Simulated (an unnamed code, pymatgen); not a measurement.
# Powder pattern of Zn₃Pb

Space group P6_3/mmc (no. 194), a = 6.6254 Å, c = 4.1672 Å.

| site | atom | x | y | z |
| --- | --- | --- | --- | --- |
| 2d | Pb | 1/3 | 2/3 | 3/4 |
| 6h | Zn | 0.1381 | 0.2761 | 1/4 |

A made-up structure: cell and coordinates come from a r2SCAN relaxation of a made-up starting structure.

Q: Which lines appear with Mo Kα1 X-rays, λ = 0.7093 Å between 1° and 30°, and how strong are they (lines of intensity 0.5 or more; isotropic B of 0.82 Å² (Pb) and 1.45 Å² (Zn))?

```tsv
2θ (°)	d (Å)	I	hkl
7.087	5.7378	1.4	100
12.075	3.3718	42.3	101
12.291	3.3127	24.8	110
14.202	2.8689	27.2	200
17.263	2.3630	100.0	201
18.824	2.1687	15.3	210
19.600	2.0836	17.3	002
21.247	1.9238	7.2	211
21.372	1.9126	3.6	300
23.200	1.7637	9.4	112
23.545	1.7383	5.7	301
24.287	1.6859	11.3	202
24.727	1.6564	17.1	220
25.754	1.5914	1.5	310
27.306	1.5025	9.5	212
27.603	1.4867	16.6	311
28.628	1.4344	2.8	400
29.157	1.4090	3.0	302
```

The strongest lines are 201 at 17.26°, 101 at 12.07° and 200 at 14.20°. These are simulated lines (pymatgen; kinematic powder X-ray diffraction, neutral independent atoms without anomalous dispersion, Lorentz-polarisation factor of an unpolarised beam without monochromator).

Intensity goes as |F|² × multiplicity × Lorentz-polarisation factor, with F = Σ f exp(−B s²) × Σ exp 2πi(hx + ky + lz) over the elements, s = sin θ/λ (f in electrons):

| hkl | s (Å⁻¹) | Pb: f·T × phase sum | Zn: f·T × phase sum | abs F | m | LP | I |
| --- | --- | --- | --- | --- | --- | --- | --- |
| 201 | 0.212 | 66.15 × (-1.73) | 22.38 × (-4.59) | 217.3 | 12 | 85.9 | 100.0 |
| 220 | 0.302 | 57.07 × (2.00) | 18.07 × (3.89) | 184.5 | 6 | 40.8 | 17.1 |
| 211 | 0.260 | 61.24 × (1.73) | 20.05 × (-2.74) | 51.1 | 24 | 55.9 | 7.2 |

For 201, |F| is 82 % of what all atoms in phase would give; for 211 it is 21 %.

Give the powder pattern for neutrons of λ = 1.909 Å, 2θ from 10° to 80° (lines of intensity 1 or more; no thermal factor).

| 2θ (°) | d (Å) | I | hkl |
| --- | --- | --- | --- |
| 19.152 | 5.7378 | 1.8 | 100 |
| 32.889 | 3.3718 | 11.2 | 101 |
| 33.492 | 3.3127 | 6.0 | 110 |
| 38.866 | 2.8689 | 22.7 | 200 |
| 47.648 | 2.3630 | 100.0 | 201 |
| 52.224 | 2.1687 | 13.8 | 210 |
| 54.529 | 2.0836 | 20.8 | 002 |
| 65.528 | 1.7637 | 3.9 | 112 |
| 66.613 | 1.7383 | 15.5 | 301 |
| 68.967 | 1.6859 | 17.9 | 202 |
| 70.377 | 1.6564 | 25.6 | 220 |
| 78.880 | 1.5025 | 15.4 | 212 |
| 79.889 | 1.4867 | 19.6 | 311 |

The strongest lines are 201 at 47.65°, 220 at 70.38° and 200 at 38.87°. These are simulated lines (pymatgen; kinematic powder neutron diffraction, constant wavelength, bound coherent scattering lengths of natural elements, Lorentz factor 1/(sin² θ cos θ), nuclear scattering alone).

Scattering powers: Pb Z = 82, b = 9.405 fm and Zn Z = 30, b = 5.68 fm.

Run times and hardware (Zn3Pb), all on 4 threads of AMD EPYC 7R13 (Zen 3), shared host:

| program | run | level | atoms | k-mesh | cutoff | wall time |
| --- | --- | --- | --- | --- | --- | --- |
| pymatgen | X-ray powder pattern | – | – | – | – | 1.4 s |
| pymatgen | neutron powder pattern | – | – | – | – | 2.1 s |
| unnamed code | cell relaxation | r2SCAN | 8 | 6×6×6 | 500 eV | 72 s |

[Logs are printed without paths, hosts, clocks, repeated set-up lines and the standing remarks that a program may print on its own settings, such as how far it seeks lower states.]

[A formula made up here can match a known compound.]
